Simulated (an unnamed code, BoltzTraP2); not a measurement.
# Carriers in KAgH2 (invented, alpha-NaFeO2 type), part 4 of 4

How do electrons and holes move in KAgH2 (invented, alpha-NaFeO2 type)? Find the band edges, their curvature and the transport coefficients against doping.

unnamed code; DFT LDA, scalar-relativistic, plane waves, PAW.

So far. Step 9 (Curvature at the band edges): The refined gap is 1.138 eV, 86 meV under the value on the ground-state mesh, which misses an extremum. Step 10 (Boltzmann transport at constant relaxation time): The thermal density-of-states mass of electrons, 2.1 mₑ, agrees with 1.9 mₑ from the curvature and the valley count.

## (11) BoltzTraP2

A public code on the same bands checks the own sums.

This step: DFT LDA, scalar-relativistic, plane waves, PAW; rigid bands, constant relaxation time (BoltzTraP2 26.3.1).

Run with:

```sh
$ btp2 -vv -n 2 interpolate -m 3 -e -0.1 -E 0.1 boltztrap.boltztrap
$ btp2 -vv -n 2 integrate interpolation.bt2 300:801:250
```

Numbers of over 12 decimals in the logs are rounded to 6 here.

The program printed:

```text
[... loader messages cut ...]
INFO    │ successfully loaded a VASP calculation
INFO    │ Fermi energy: 0.356086
INFO    │ Number of independent second-order linear response tensors: 2
INFO    │ Nvalence (before BANDANA) = 30.0
INFO    │ BANDANA output
INFO    │ 13 0.198947 0.306056 True
INFO    │ 14 0.201568 0.334449 True
INFO    │ 15 0.377720 0.466827 True
INFO    │ 16 0.417175 0.557549 True
INFO    │ 17 0.448954 0.582985 True
INFO    │ Nvalence (after BANDANA chops off low and high lying bands) = 4.0
INFO    │ there are 580 irreducible k points in the input
INFO    │ 1740 irreducible k points have been requested
INFO    │ 12 unique rotations
INFO    │ 20880 total k points in the sphere
INFO    │ 1850 irreducible k points have been generated
INFO    │ the interpolation took 1.14 s
INFO    │ about to save the results to <dir>
INFO    │ saving the results took 0.0957 s
INFO    │ successfully loaded a BT2 calculation
INFO    │ Fermi energy: 0.356086
INFO    │ sucessfully loaded interpolation.bt2
INFO    │ rebuilding the bands took 0.543 s
INFO    │ computing the DOS took 0.36 s
INFO    │ smoothing the DOS took 0.000882 s
INFO    │ Temperatures: [300. 550. 800.]
INFO    │ Fermi level from DFT: 0.356086
INFO    │ Refined Fermi level: 0.356559
INFO    │ Intrinsic chemical potential for each T: [0.35655885 0.35655885 0.35655885]
INFO    │ Chemical potentials: [0.2224464  0.22292113 0.22339587 0.2238706  0.22434534 0.22482007
INFO    │  ...
INFO    │ computing the FD moments took 0.4 s
INFO    │ trace output file: interpolation.trace
INFO    │ conductivity/seebeck output file: interpolation.condtens
INFO    │ Hall coefficient output file: interpolation.halltens
INFO    │ JSON output file: interpolation.btj
```

Run time: 7.2 s. Hardware: 2 threads of Arm Neoverse N1, shared host; peak memory 0.56 GiB; 7.8 s of CPU time.

Resolved: 1.6 or more steps of the interpolation mesh to the thermal or Fermi wavevector, and some 400 points in the thermal shell; interpolated between the rows of .condtens and .halltens to the stated doping; y agrees with x. Transport, by row:

```
T (K)  doping (cm^-3, + holes)  mu - E_VBM (eV)  S x (uV/K)  S z (uV/K)  sigma/tau x (1/(Ω m s))  sigma/tau z (1/(Ω m s))  kappa_e/tau x (W/(m K s))  kappa_e/tau z (W/(m K s))  R_H xyz, B along z (cm³/C)  resolved by the mesh
  300                 -1.00e21            1.262       -94.1       -96.7                  6.95e19                  1.70e19                    4.29e14                    1.12e14                    -0.00488                    no
  300                 -3.00e20            1.196      -158.7      -158.5                  2.26e19                  5.55e18                    1.48e14                    3.72e13                      -0.015                    no
  300                 -1.00e20            1.154      -228.1        -229                  7.88e18                  1.93e18                    5.24e13                    1.30e13                      -0.043                    no
  300                 -3.00e19            1.116      -321.2      -321.2                  2.41e18                  5.91e17                    1.57e13                    3.93e12                       -0.14                    no
  300                 -1.00e19            1.086      -412.8      -412.3                  8.08e17                  1.98e17                    5.22e12                    1.31e12                      -0.418                    no
  300                 -1.00e18            1.026      -609.8        -609                  8.10e16                  1.99e16                    5.20e11                    1.31e11                       -4.17                    no
  300                  1.00e18           0.1414       694.3       710.1                  5.44e16                  2.22e16                    2.86e11                    1.28e11                        2.97                    no
  300                  1.00e19           0.0816       496.4       512.1                  5.43e17                  2.22e17                    2.87e12                    1.28e12                       0.296                    no
  300                  3.00e19           0.0525       402.7       418.2                  1.62e18                  6.66e17                    8.57e12                    3.84e12                      0.0982                    no
  300                  1.00e20           0.0192       301.7         317                  5.38e18                  2.22e18                    2.83e13                    1.28e13                      0.0289                    no
  300                  3.00e20          -0.0153         213       229.2                  1.59e19                  6.70e18                    8.39e13                    3.82e13                     0.00912                    no
  300                  1.00e21           -0.065       124.7       140.4                  4.92e19                  2.26e19                    2.83e14                    1.22e14                     0.00242                    no
  550                 -1.00e21            1.245      -141.8      -151.1                  6.57e19                  1.68e19                    6.54e14                    1.83e14                    -0.00501                   yes
  550                 -3.00e20            1.161      -229.8      -236.4                  2.09e19                  5.24e18                    2.08e14                    5.71e13                     -0.0159                   yes
  550                 -1.00e20              1.1        -317      -322.7                  7.14e18                  1.78e18                    7.16e13                    1.95e13                     -0.0468                   yes
  550                 -3.00e19            1.039      -417.6        -423                  2.16e18                  5.38e17                    2.18e13                    5.91e12                      -0.155                   yes
  550                 -1.00e19           0.9861      -511.3      -516.6                  7.23e17                  1.80e17                    7.28e12                    1.98e12                      -0.463                   yes
  550                 -1.00e18           0.8765      -709.2      -714.4                  7.24e16                  1.80e16                    7.27e11                    1.97e11                       -4.62                   yes
  550                  1.00e18           0.3081       766.7       774.9                  4.81e16                  2.16e16                    3.93e11                    1.58e11                        2.48                   yes
  550                  1.00e19           0.1988       568.4       576.5                  4.81e17                  2.16e17                    3.94e12                    1.58e12                       0.248                   yes
  550                  3.00e19           0.1463         474         482                  1.44e18                  6.48e17                    1.18e13                    4.73e12                      0.0823                   yes
  550                  1.00e20           0.0877       370.9       378.5                  4.78e18                  2.16e18                    3.94e13                    1.57e13                      0.0245                   yes
  550                  3.00e20           0.0314         278       284.7                  1.42e19                  6.46e18                    1.18e14                    4.69e13                     0.00793                   yes
  550                  1.00e21          -0.0404       179.9       182.4                  4.52e19                  2.12e19                    3.91e14                    1.54e14                     0.00218                   yes
  800                 -1.00e21            1.219        -176      -189.1                  6.17e19                  1.64e19                    8.02e14                    2.38e14                    -0.00508                   yes
  800                 -3.00e20            1.113        -272      -283.5                  1.94e19                  5.05e18                    2.47e14                    7.25e13                     -0.0165                   yes
  800                 -1.00e20             1.03      -363.6      -374.6                  6.57e18                  1.70e18                    8.35e13                    2.44e13                     -0.0491                   yes
  800                 -3.00e19           0.9444      -466.1      -476.9                  1.98e18                  5.12e17                    2.53e13                    7.43e12                      -0.163                   yes
  800                 -1.00e19            0.868      -559.9      -570.3                  6.63e17                  1.71e17                    8.89e12                    2.68e12                      -0.488                   yes
  800                 -1.00e18           0.7116      -709.7      -686.8                  7.07e16                  1.86e16                    5.44e12                    2.31e12                       -4.43                   yes
  800                  1.00e18           0.4862       699.4       737.7                  4.81e16                  2.13e16                    7.18e12                    1.94e12                        1.43                   yes
  800                  1.00e19           0.3299       604.1       600.8                  4.38e17                  1.98e17                    5.31e12                    1.73e12                       0.209                   yes
  800                  3.00e19           0.2538       510.5       506.7                  1.31e18                  5.95e17                    1.40e13                    4.69e12                      0.0698                   yes
  800                  1.00e20           0.1695       407.2       402.9                  4.35e18                  1.98e18                    4.59e13                    1.54e13                      0.0208                   yes
  800                  3.00e20           0.0901       313.2         308                  1.29e19                  5.89e18                    1.37e14                    4.60e13                     0.00676                   yes
  800                  1.00e21           -0.006       211.6         203                  4.17e19                  1.91e19                    4.58e14                    1.51e14                     0.00186                   yes
```

## (12) What came out

* gap: 1.138 eV, indirect
* valence-band maximum: k = (0.23, 0.49, 0.75)
* conduction-band minimum: k = (0.3, 0.3, 0.74)
* electron masses (mₑ): 0.175, 0.827, 1.31
* electron valleys: 6
* hole masses (mₑ): 0.257, 0.623, 37.4
* hole valleys: 12
* Seebeck coefficient at 300 K, n-type 1e19 cm⁻³ (x, y, z): -412, -412, -415 µV/K
* Seebeck coefficient at 300 K, p-type 1e19 cm⁻³ (x, y, z): 497, 497, 514 µV/K

**Reading.** KAgH2 (invented, alpha-NaFeO2 type) has an indirect gap of 1.14 eV at this level, from k = (0.23, 0.49, 0.75) to k = (0.3, 0.3, 0.74), with conductivity masses of 0.39 mₑ (from the curvature) for electrons and 0.54 mₑ for holes. The conduction valley is strongly anisotropic: its heaviest mass is 7.5 times its lightest. A second conduction valley lies only 0.109 eV higher and fills at high doping or temperature. At 1e20 cm⁻³ and 300 K the power factor over τ is larger for holes, by a factor of 1.3; equal relaxation times are assumed, which favours heavy bands. At low doping and high temperature, carriers excited across this gap cut the Seebeck coefficient and raise the Lorenz number. Between 1e17 and 1e18 cm⁻³ the Seebeck coefficient of holes falls by 198 µV/K, the (k/e) ln 10 = 198 µV/K a decade of a non-degenerate gas. At 300 K and 1e18 cm⁻³ the electrons give a Lorenz number of 2.14e-8 V²/K², against 1.86e-8 for one parabolic band: non-parabolic or further bands raise it, and so does an edge that the interpolation resolves poorly, so the value is rough. Semilocal functionals usually give gaps that are too small, and light masses that are too light along with them. Spin–orbit coupling is left out, which can shift and split bands of the heavier elements. The structure was built on a prototype and is not known to exist; its stability against other structures was not tested. A zone-centre mode is imaginary: this structure is unstable and would distort. An elastic constant combination is negative: this structure is mechanically unstable. A valley off the symmetry points is so flat that its masses mean little at room temperature.

[Launcher and loader lines and one remark on files are left out of these logs.]

[Logs are printed without paths, hosts, clocks, repeated set-up lines and the standing remarks that a program may print on its own settings, such as how far it seeks lower states.]

[Hosts, paths, dates, database ids (printed as entryN), source tags and the programs' standing remarks are cut or masked in the printed files.]
